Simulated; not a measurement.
# Superlattices: Al5InSb5As, Al2InSb2As, AlIn2SbAs2 and AlIn5SbAs5 by DFT and G0W0

Wanted: a short ladder of methods on each member of a series (Al5InSb5As, Al2InSb2As, AlIn2SbAs2 and AlIn5SbAs5; superlattices).

Method: PBEsol, HSE06 and G0W0, plane waves, PAW.

## Step 1: The structure

The cell holds 12 atoms: 1 In, 1 As, 5 Al and 5 Sb. Its edges and angles: a = 4.352 Å, b = 4.340 Å, c = 18.379 Å, α = 90.0°, β = 90.0°, γ = 90.0°. It derives from InAs. Regions: InAs, 2 atoms (1 In and 1 As); AlSb, 10 atoms (5 Al and 5 Sb). The structure's axis is c.

The structure was relaxed with PBEsol. The runs that relaxed it are not among those shown. Spin-orbit coupling is left out unless a step names it.

## Step 2: Al5InSb5As, (InAs)1(AlSb)5 along [001]: PBEsol

The cheap functional maps the bands first; the places of the edges decide which points the dearer methods must see.

This step: DFT, PBEsol, plane waves, PAW; PAW set soft_1.

The input, input.yaml:

```yaml
crystal:
  lattice:
    - [4.352056183, 0.0, 0.0]
    - [0.0, 4.3397031187, 0.0]
    - [0.0, 0.0, 18.3785229519]
  atoms:
    - { symbol: In, position: [0.0, 0.0, 0.0503056873] }
    - { symbol: As, position: [0.5, 0.0, 0.1330910919] }
    - { symbol: Al, position: [0.5, 0.5, 0.203029881] }
    - { symbol: Sb, position: [0.0, 0.5, 0.2861740372] }
    - { symbol: Al, position: [0.0, 0.0, 0.369987771] }
    - { symbol: Sb, position: [0.5, 0.0, 0.4536652092] }
    - { symbol: Al, position: [0.5, 0.5, 0.5376318396] }
    - { symbol: Sb, position: [0.0, 0.5, 0.6212520614] }
    - { symbol: Al, position: [0.0, 0.0, 0.7052710812] }
    - { symbol: Sb, position: [0.5, 0.0, 0.7889160598] }
    - { symbol: Al, position: [0.5, 0.5, 0.8730585887] }
    - { symbol: Sb, position: [0.0, 0.5, 0.9556344932] }
kpoints:
  mp_grid: { grid: [6, 6, 2] }
  band_path:
    path:
      - [[0.0, 0.0, 0.0], [0.5, 0.0, 0.0], [0.5, 0.5, 0.0], [0.0, 0.5, 0.0], [0.0, 0.0, 0.0], [0.0, 0.0, 0.5], [0.5, 0.0, 0.5], [0.5, 0.5, 0.5], [0.0, 0.5, 0.5], [0.0, 0.0, 0.5]]
      - [[0.5, 0.0, 0.0], [0.5, 0.0, 0.5]]
      - [[0.0, 0.5, 0.0], [0.0, 0.5, 0.5]]
      - [[0.5, 0.5, 0.0], [0.5, 0.5, 0.5]]
    npoints: 10
hamiltonian:
  xc: pbesol
  pseudopotentials: { kind: paw, paw: { folder: soft_1 }, xc_functional: pbe }
scf:
  occupations: { method: fermi_dirac, width: 0.02 }
  n_extra_bands: 8
output:
  eigenvalues: true
  write_density: true
  write_potential: true
  elf: true
  volumetric_format: npy
```

Command:

```console
> dft run input.yaml --threads 3 --pin off --max-ram 92160MiB --backend cuda --events-out ev --progress --plain --runs-dir out --devices 1 --max-vram 13GiB
```

Numbers of over 12 decimals in the logs are rounded to 6 here.

Output:

```text
scf.n_extra_bands = 8 over 59 filled bands (N_el = 118.0): the run solves 67 bands
GPUs: using 1 of 1 available (devices: 1).
Engine: dft, x86_64-unknown-linux-gnu
Pseudopotentials: kind: paw
Pseudopotential: In, paw, valence charge 13, recommended cutoff 420 eV (normal), soft_1/In.paw
Pseudopotential: As, paw, valence charge 15, recommended cutoff 420 eV (normal), soft_1/As.paw
Pseudopotential: Al, paw, valence charge 3, recommended cutoff 420 eV (normal), soft_1/Al.paw
Pseudopotential: Sb, paw, valence charge 15, recommended cutoff 420 eV (normal), soft_1/Sb.paw
Functional definition: PBEsol
  exchange = pbesol_x
  correlation = pbesol_c
device memory: the entry about to start is reckoned to put 6.2 GiB on a device that reports 51.8 GiB free (of which the cap on the GPU budget leaves the run 13.0 GiB)
GPU FFT provider: cuFFT
GPU libraries: cuBLAS 13.8.2, cuFFT 12.4.0, cuSOLVER 12.3.4
Crystal: 12 atoms, lattice volume = 347.108 Å³
Basis set: ecut = 420 eV, 6789 PW (Γ)
Bands: 67, of which v1, the nominal top of the filled ones, is band 59 counted from 1 (58 counted from 0)
Symmetry: 4 space group operations
Space group: Pmm2 (ITA 25), of the structure as read, at distance tolerance 7.0e-5 Å
k-points: 32 of 72
Non-local potential: In, projectors of the file, l = 0: 2, l = 1: 2, l = 2: 2, l = 3: 1
Non-local potential: As, projectors of the file, l = 0: 2, l = 1: 2, l = 2: 3, l = 3: 1
Non-local potential: Al, projectors of the file, l = 0: 2, l = 1: 2, l = 2: 1
Non-local potential: Sb, projectors of the file, l = 0: 2, l = 1: 2, l = 2: 2, l = 3: 1
PAW form: soft (Blöchl's): semilocal exchange-correlation on the pseudo side does not see the compensation charge
PAW frozen core: In, regenerated for the run's functional, and the local potential with it (the file was generated under x = pbe(κ = 0.804, μ = 0.219515), c = pbe(β = 0.066725))
PAW frozen core: As, regenerated for the run's functional, and the local potential with it (the file was generated under x = pbe(κ = 0.804, μ = 0.219515), c = pbe(β = 0.066725))
PAW frozen core: Al, regenerated for the run's functional, and the local potential with it (the file was generated under x = pbe(κ = 0.804, μ = 0.219515), c = pbe(β = 0.066725))
PAW frozen core: Sb, regenerated for the run's functional, and the local potential with it (the file was generated under x = pbe(κ = 0.804, μ = 0.219515), c = pbe(β = 0.066725))
PAW one-centre angular grid: In, 590 points (default); XC on 64 Gauss nodes
PAW one-centre angular grid: As, 590 points (default); XC on 64 Gauss nodes
PAW one-centre angular grid: Al, 110 points (default); XC on 64 Gauss nodes
PAW one-centre angular grid: Sb, 590 points (default); XC on 64 Gauss nodes
[...]
preconditioner: auto → Resta (q_TF=auto, 2.279 Å⁻¹)  ε∞=4.1  [insulator: Δε(μ)=1.037 eV  Ē_g=8.637 eV  σ=0.020 eV  W_gap=1.00  n_scr=76 (ndim 8)  ℏωp=15.2 eV  f_vac=0.000  D(μ)=0.00/eV (n_scr^D=0)  ε∞_Penn≈4.1]
SCF iter   2: F=—  HF=-45003.876670 eV  |F-HF|=—  |Δ(HF+E_count)|=   4.27e-1  Δρ=1.66e-2  dr2=9.86e-1  ethr=2.81e-3  ⟨swp⟩=2.5  Hψ=2707  notcnv=0  defer=65
SCF iter   3: F=—  HF=-45003.712059 eV  |F-HF|=—  |Δ(HF+E_count)|=   1.65e-1  Δρ=4.08e-3  dr2=4.64e-1  ethr=8.35e-4  ⟨swp⟩=3.0  Hψ=2927  notcnv=0  defer=82
SCF iter   4: F=—  HF=-45003.663666 eV  |F-HF|=—  |Δ(HF+E_count)|=   4.84e-2  Δρ=1.15e-3  dr2=7.99e-3  ethr=3.93e-4  ⟨swp⟩=3.0  Hψ=2891  notcnv=0  defer=83
SCF iter   5: F=—  HF=-45003.668575 eV  |F-HF|=—  |Δ(HF+E_count)|=   4.91e-3  Δρ=4.03e-4  dr2=9.30e-4  ethr=6.77e-6  ⟨swp⟩=2.1  Hψ=4227  notcnv=0  defer=83
SCF iter   6: F=—  HF=-45003.669354 eV  |F-HF|=—  |Δ(HF+E_count)|=   7.79e-4  Δρ=1.17e-4  dr2=1.38e-4  ethr=7.88e-7  ⟨swp⟩=2.1  Hψ=3972  notcnv=0  defer=81
SCF iter   7: F=—  HF=-45003.669090 eV  |F-HF|=—  |Δ(HF+E_count)|=   2.64e-4  Δρ=5.02e-5  dr2=1.04e-5  ethr=1.17e-7  ⟨swp⟩=2.0  Hψ=3951  notcnv=0  defer=81
SCF iter   8: F=—  HF=-45003.669589 eV  |F-HF|=—  |Δ(HF+E_count)|=   4.98e-4  Δρ=1.35e-5  dr2=1.47e-6  ethr=8.79e-9  ⟨swp⟩=2.0  Hψ=3993  notcnv=0  defer=81
SCF iter   9: F=—  HF=-45003.669589 eV  |F-HF|=—  |Δ(HF+E_count)|=   6.30e-7  Δρ=4.16e-6  dr2=3.87e-7  ethr=1.25e-9  ⟨swp⟩=2.0  Hψ=2664  notcnv=0  defer=81
SCF iter  10: F=-45003.669589 eV  HF=-45003.669589 eV  |F-HF|=2.78e-9  |Δ(HF+E_count)|=   1.98e-8  Δρ=1.73e-6  dr2=3.97e-8  ethr=8.47e-11  ⟨swp⟩=10.2  Hψ=7007  notcnv=0
SCF 1 converged in 10 iterations: F = -45003.669589 eV  dr2 = 3.97e-8
[...]
device memory: the entry about to start is reckoned to put 5.2 GiB on a device that reports 56.0 GiB free (of which the cap on the GPU budget leaves the run 13.0 GiB)
NSCF: frozen V_eff on 124 k-points
SCF converged after 10 iterations
Free energy (F): -45003.669589 eV
Harris-Foulkes:  -45003.669589 eV  (|F-HF|=2.78e-9)
Internal energy: -45003.669589 eV  (E = F + TS)
E sigma→0 (E₀):  -45003.669589 eV
Fermi energy:    6.854308 eV
--- Per-component energies (eV) ---
  E_band       = -1362.529052
  E_kinetic    = 1247.101757
  E_local      = -14324.810794  (includes V_loc(G=0)·N_el)
  E_nonlocal   = 1953.956341
  E_hartree    = 6370.325016
  E_xc         = -881.988009
  E_vxc        = -754.974205  (∫ρ·V_xc dr)
  E_paw        = -30748.695290  (= ΣΔE_a)
  E_vpaw       = -2224.457328  (= ΣTr[D̂ρ^β])
  E_aug_tail   = 0.000773  (compensation charges beyond the density's cutoff)
  E_ewald      = -8622.516690
  E_core_change = 2.957304  (= ΣΔE_core)
  E_smearing   = -0.000000  (= −TS)
  E_closure    = 0.000000  (closes the sum)
  Σ components = -45003.669589   (vs F -45003.669589, Δ=0.00e0)
--- Band table (eV; the first three rows and the last of 32) ---
  k-point 0: bands = [... 55 lower, 5.7495, 6.2845, 6.3492, 6.4488, 7.2687, 7.5744, 7.6603, 7.7761, ... 4 higher]
  k-point 1: bands = [... 55 lower, 6.0262, 6.0425, 6.1088, 6.2987, 7.4118, 7.5364, 7.8667, 7.9724, ... 4 higher]
  k-point 2: bands = [... 55 lower, 5.6201, 5.7194, 5.8184, 6.2644, 7.7507, 8.0605, 8.1895, 8.3857, ... 4 higher]
  k-point 31: bands = [... 55 lower, 3.9773, 3.9858, 4.0172, 4.0790, 7.9453, 7.9590, 7.9645, 8.0550, ... 4 higher]
```

Wall time 15 s (1 × NVIDIA H100 80GB HBM3 (shared by 6 runs) with 3 threads of AMD EPYC 7R13 (Zen 3), shared host); peak memory 1.3 GiB; 22 s of CPU time.

In the SCF lines HF is the Harris–Foulkes energy and dr2 the Hartree energy of the density residual, in eV; the loop may stop once dr2 is under the threshold and the program's other checks hold. Hψ counts applications of the Hamiltonian.

This step gave:

| Property | Result |
| --- | --- |
| filled bands | 59 |
| gap | 0.8199 eV |
| valence top at | Γ |
| conduction bottom at | Γ |
| least direct gap | 0.8199 eV |

The gap is direct, at Γ.

Electronic bands along the path, in eV, zero at the top of the highest nominally filled band:

```tsv
point	band 56	band 57	band 58	band 59	band 60	band 61	band 62	band 63
Γ	-0.70	-0.16	-0.10	0.00	0.82	1.13	1.21	1.33
halfway	-0.78	-0.71	-0.61	-0.16	1.18	1.66	1.68	1.90
X	-1.02	-0.99	-0.98	-0.41	1.16	1.67	1.70	1.79
halfway	-1.72	-1.68	-1.68	-1.59	1.94	1.99	2.00	2.11
S	-2.32	-2.32	-2.24	-2.23	1.04	1.15	1.21	1.52
halfway	-1.74	-1.69	-1.68	-1.65	1.76	2.04	2.04	2.07
Y	-1.04	-1.02	-1.01	-0.98	1.19	1.66	1.69	1.82
halfway	-0.80	-0.79	-0.69	-0.31	1.29	1.58	1.76	1.93
Γ	-0.70	-0.16	-0.10	0.00	0.82	1.13	1.21	1.33
halfway	-0.56	-0.45	-0.17	-0.06	0.92	1.11	1.31	1.38
Z	-0.42	-0.41	-0.34	-0.15	0.96	1.09	1.42	1.52
halfway	-0.83	-0.78	-0.50	-0.20	1.20	1.68	1.89	1.90
U	-0.99	-0.98	-0.97	-0.41	0.91	1.19	1.89	2.31
halfway	-1.88	-1.69	-1.68	-1.67	1.69	1.83	1.83	1.92
R	-2.47	-2.46	-2.43	-2.37	1.50	1.51	1.52	1.61
halfway	-1.88	-1.85	-1.68	-1.67	1.61	1.76	1.91	1.93
T	-1.01	-1.00	-0.98	-0.97	0.83	1.28	2.11	2.28
halfway	-0.81	-0.77	-0.50	-0.44	1.35	1.65	1.76	1.92
Z	-0.42	-0.41	-0.34	-0.15	0.96	1.09	1.42	1.52
jump to X	-1.02	-0.99	-0.98	-0.41	1.16	1.67	1.70	1.79
halfway	-1.02	-0.99	-0.98	-0.41	1.03	1.35	1.81	2.13
U	-0.99	-0.98	-0.97	-0.41	0.91	1.19	1.89	2.31
jump to Y	-1.04	-1.02	-1.01	-0.98	1.19	1.66	1.69	1.82
halfway	-1.04	-1.03	-1.01	-0.97	0.98	1.41	1.91	2.08
T	-1.01	-1.00	-0.98	-0.97	0.83	1.28	2.11	2.28
jump to S	-2.32	-2.32	-2.24	-2.23	1.04	1.15	1.21	1.52
```

## Step 3: Al5InSb5As, (InAs)1(AlSb)5 along [001]: G0W0

Now the one-shot GW correction: screening in the RPA, then the self-energy of the levels asked for. This step takes PAW set soft_1 files.

This step: G0W0 on PBEsol, plane waves, PAW; PAW set soft_1.

input.yaml, the sections that differ from step 2:

```yaml
kpoints:
  mp_grid: { grid: [4, 4, 2] }
scf:
  occupations: { method: fixed }
gw:
  n_empty_bands: 1447
  ecut_chi: 150.0
  qp_bands: [v4, c4]
  qp_kpoints: band_edges
  screening: { model: contour_deformation }
# crystal, hamiltonian: as in step 2
# output: removed
```

Output:

```text
GPUs: using 1 of 1 available (devices: 1).
[...]
GPU FFT provider: cuFFT
GPU libraries: cuBLAS 13.8.2, cuFFT 12.4.0, cuSOLVER 12.3.4
Crystal: 12 atoms, lattice volume = 347.108 Å³
Basis set: ecut = 420 eV, 6789 PW (Γ)
Bands: 71, of which v1, the nominal top of the filled ones, is band 59 counted from 1 (58 counted from 0)
Symmetry: 4 space group operations
[...]
k-points: 18 of 32
[...]
GPU buffer pool allocated for 112500 grid points (all kernels)
[...]
SCF iter   1: F=—  HF=-45004.096500 eV  |F-HF|=—  |Δ(HF+E_count)|=         —  Δρ=2.81e-2  dr2=3.40e0  ethr=3.10e-3  ⟨swp⟩=5.0  Hψ=4321  notcnv=0  defer=142
[...]
SCF iter  10: F=-45003.444554 eV  HF=-45003.444554 eV  |F-HF|=2.50e-8  |Δ(HF+E_count)|=   1.21e-7  Δρ=2.29e-6  dr2=3.35e-8  ethr=8.47e-11  ⟨swp⟩=12.6  Hψ=5720  notcnv=0
SCF 1 converged in 10 iterations: F = -45003.444554 eV  dr2 = 3.35e-8
[...]
NSCF: frozen V_eff on 18 k-points
[...]
G₀W₀ screening: q 1/18
[... further progress lines ...]
SCF converged after 10 iterations
Free energy (F): -45003.444554 eV
[...]
Internal energy: -45003.444554 eV  (E = F + TS)
E sigma→0 (E₀):  -45003.444554 eV
Fermi energy:    6.459082 eV
[...]
--- Band table (eV; the first three rows and the last of 18) ---
  k-point 0: bands = [... 55 lower, 5.7572, 6.2922, 6.3593, 6.4591, 7.2750, 7.5771, 7.6641, 7.7797, ... 8 higher]
  k-point 1: bands = [... 55 lower, 6.0345, 6.0536, 6.1169, 6.3088, 7.4161, 7.5396, 7.8706, 7.9765, ... 8 higher]
  k-point 2: bands = [... 55 lower, 5.6588, 5.6679, 5.7621, 6.1473, 7.7402, 8.0352, 8.2114, 8.3871, ... 8 higher]
  k-point 17: bands = [... 55 lower, 3.9835, 3.9900, 4.0213, 4.0853, 7.9479, 7.9622, 7.9695, 8.0624, ... 8 higher]
--- G₀W₀: contour deformation, 7 samples at zero and on the imaginary axis and 1 off it, 32 q-points, 1447 empty bands' worth ---
  eigenvalues of the whole cell's RPA ε∞ on this k-mesh (on a slab, of 1 + 4πα/V) = 13.8074, 17.9595, 18.5713; static W/v taken at q = 0 is 0.050552
  gw.qp_kpoints: band_edges: 12 of 18 stored k-points solved, in 1 pass; an edge of the gap read off the rows below is read off those points alone
    valence top: of the k-points left out ik 8 came nearest to being solved in a further pass, in band 59 (counted from 1, as in the quasiparticle table): it holds the edge there only if its correction is more favourable than any solved in that band by at least 0.964 eV; those differ by 0.059 eV
    conduction bottom: of the k-points left out ik 11 came nearest to being solved in a further pass, in band 60 (counted from 1, as in the quasiparticle table): it holds the edge there only if its correction is more favourable than any solved in that band by at least 0.681 eV; those differ by 0.116 eV
    ik  band        ε_KS         Σx   Σc(E_QP)       V_xc       Z   E_QP_lin       E_QP  E_QP is
     0    56      5.7572   -14.2247     1.0036   -12.7022  0.7528     5.2310     5.2384  root
     0    57      6.2922   -14.1455     0.4183   -13.2533  0.7636     5.8138     5.8182  root
     0    58      6.3593   -14.7790     0.7742   -13.4854  0.7604     5.8335     5.8398  root
     0    59      6.4591   -14.7009     0.7260   -13.4690  0.7618     5.9473     5.9533  root
     0    60      7.2750    -8.6264    -3.5446   -12.2910  0.7695     7.3951     7.3949  root
     0    61      7.5771    -6.5606    -3.7256   -10.3506  0.7703     7.6416     7.6415  root
     0    62      7.6641    -6.1798    -3.7456    -9.9687  0.7684     7.7074     7.7074  root
     0    63      7.7797    -6.4873    -3.6898   -10.2340  0.7686     7.8366     7.8365  root
[...]
17    60      7.9479    -5.6660    -3.7160    -9.3934  0.7706     7.9593     7.9593  root
    17    61      7.9622    -5.7584    -3.7148    -9.4847  0.7708     7.9738     7.9738  root
    17    62      7.9695    -6.0159    -3.7039    -9.7277  0.7723     7.9774     7.9774  root
    17    63      8.0624    -7.4849    -3.6850   -11.2140  0.7685     8.1066     8.1065  root
```

Wall time 5.4 min (1 × NVIDIA H100 80GB HBM3 (shared by 6 runs) with 3 threads); peak memory 9.9 GiB; 9.3 min of CPU time.

This step gave:

| Quantity | Value |
| --- | --- |
| bands summed | 1506 |
| RPA ε∞ on this mesh (eigenvalues) | 13.81, 17.96, 18.57 |
| plane waves in the screening matrix | 1457 |
| q-points in the mesh | 32 |
| G0W0 gap on the mesh | 1.437 eV |
| k of the valence top | 0, 0, 0 |
| k of the conduction bottom | 0, -0.5, -0.5 |
| starting gap on the mesh | 0.8159 eV |
| Z at the valence top | 0.7618 |
| Z at the conduction bottom | 0.7714 |
| least direct G0W0 gap on the computed points | 1.442 eV |

The gap on the mesh goes from 0.82 eV to 1.44 eV, a correction of +0.62 eV. Between the two edge states, bare exchange in place of the xc potential would open the gap by 4.88 eV, and correlation takes back 4.26 eV.

## Step 4: Al5InSb5As, (InAs)1(AlSb)5 along [001]: HSE06

The screened hybrid is the usual rung above semilocal functionals: a quarter of exact exchange, cut off beyond a few ångström.

This step: DFT, HSE06, plane waves, PAW; PAW set soft_1.

Edit input.yaml of step 3 so:

```diff
@@ -20,12 +20,20 @@
   mp_grid: { grid: [4, 4, 2] }
+  band_path:
+    path:
+      - [0.0, 0.0, 0.0]
+      - [0.5, 0.0, 0.0]
+      - [0.5, 0.5, 0.0]
+      - [0.0, 0.5, 0.0]
+      - [0.0, 0.0, 0.5]
+      - [0.5, 0.0, 0.5]
+      - [0.5, 0.5, 0.5]
+      - [0.0, 0.5, 0.5]
+    npoints: 1
 hamiltonian:
-  xc: pbesol
-  pseudopotentials: { kind: paw, paw: { folder: soft_1 }, xc_functional: pbe }
+  xc: hse06
+  pseudopotentials: { kind: paw, paw: { folder: soft_1 } }
 scf:
   occupations: { method: fixed }
-gw:
-  n_empty_bands: 1447
-  ecut_chi: 150.0
-  qp_bands: [v4, c4]
-  qp_kpoints: band_edges
-  screening: { model: contour_deformation }
+  n_extra_bands: 8
+output:
+  eigenvalues: true
```

Output:

```text
[...]
GPUs: using 1 of 1 available (devices: 1).
[...]
davidson cushion auto → on  (no smearing: the cushion is to keep the highest requested band from converging to the state above it; pin scf.eigensolver.cushion to override)
[...]
GPU FFT provider: cuFFT
GPU libraries: cuBLAS 13.8.2, cuFFT 12.4.0, cuSOLVER 12.3.4
Crystal: 12 atoms, lattice volume = 347.108 Å³
Basis set: ecut = 420 eV, 6789 PW (Γ)
Bands: 67, of which v1, the nominal top of the filled ones, is band 59 counted from 1 (58 counted from 0)
Symmetry: 4 space group operations
[...]
k-points: 18 of 32
[...]
GPU buffer pool allocated for 112500 grid points (all kernels)
[...]
SCF iter   1: F=—  HF=-45566.478253 eV  |F-HF|=—  |Δ(HF+E_count)|=         —  Δρ=2.78e-2  dr2=3.30e0  ethr=1.00e-1  ⟨swp⟩=5.1  Hψ=3665  notcnv=0
[...]
hybrid outer 2: dexx = +2.918e-6 eV, tail = 1.07e-7 eV, Δε = 2.41e-3 eV (about 1.14e-4 eV left of the loop's levels)
[...]
hybrid SCF converged: 2 outer / 13 inner (+11 warm-up), last move |dexx| = 2.92e-6 eV, tail = 1.07e-7 eV
Stability not checked: this state was not tested for a lower state beside it, because the functional holds exact exchange (a hybrid, or Hartree-Fock), whose exchange loop this test does not read (fock_operator; see scf.lower_state_search)
Free energy (F): -45595.737071 eV
Frozen-core exchange: fock
[...]
Internal energy: -45595.737071 eV  (E = F + TS)
E sigma→0 (E₀):  -45595.737071 eV
Fermi energy:    6.206074 eV
[...]
--- Band table (eV; the first three rows and the last of 18) ---
  k-point 0: bands = [... 55 lower, 5.4636, 6.0589, 6.0922, 6.2061, 7.7097, 7.9983, 8.0642, 8.1597, ... 4 higher]
  k-point 1: bands = [... 55 lower, 5.7524, 5.7634, 5.8477, 6.0557, 7.7941, 7.9187, 8.2672, 8.3809, ... 4 higher]
  k-point 2: bands = [... 55 lower, 5.3382, 5.3769, 5.4856, 5.8596, 8.1790, 8.4548, 8.6818, 8.8184, ... 4 higher]
  k-point 17: bands = [... 55 lower, 3.5375, 3.5500, 3.5819, 3.6530, 8.3515, 8.3545, 8.3646, 8.4569, ... 4 higher]
```

It took 91 s on 1 × NVIDIA H100 80GB HBM3 (shared by 6 runs) with 3 threads; peak memory 2.1 GiB.

Numbers from this step:

| Property | Result |
| --- | --- |
| gap | 1.504 eV |
| valence top at | Γ |
| conduction bottom at | Γ |
| least direct gap | 1.504 eV |
| exact-exchange fraction | 0.25 |

The gap stands +0.68 eV against PBEsol.

(Continued in part 2 of 3.)

[Paths, hosts, dates, memory and timing lines, banners, echoed tables and standing remarks are left out of the program output.]

[Logs are printed without paths, hosts, clocks, repeated set-up lines and the standing remarks that a program may print on its own settings, such as how far it seeks lower states.]

[Runs of the session that timed out or met a known fault of the program may be left out.]

[Cells called generated may have been cut or substituted from an entry of the Crystallography Open Database or the Materials Project.]

[Hosts, paths, dates, database ids (printed as entryN), source tags and the programs' standing remarks are cut or masked in the printed files.]
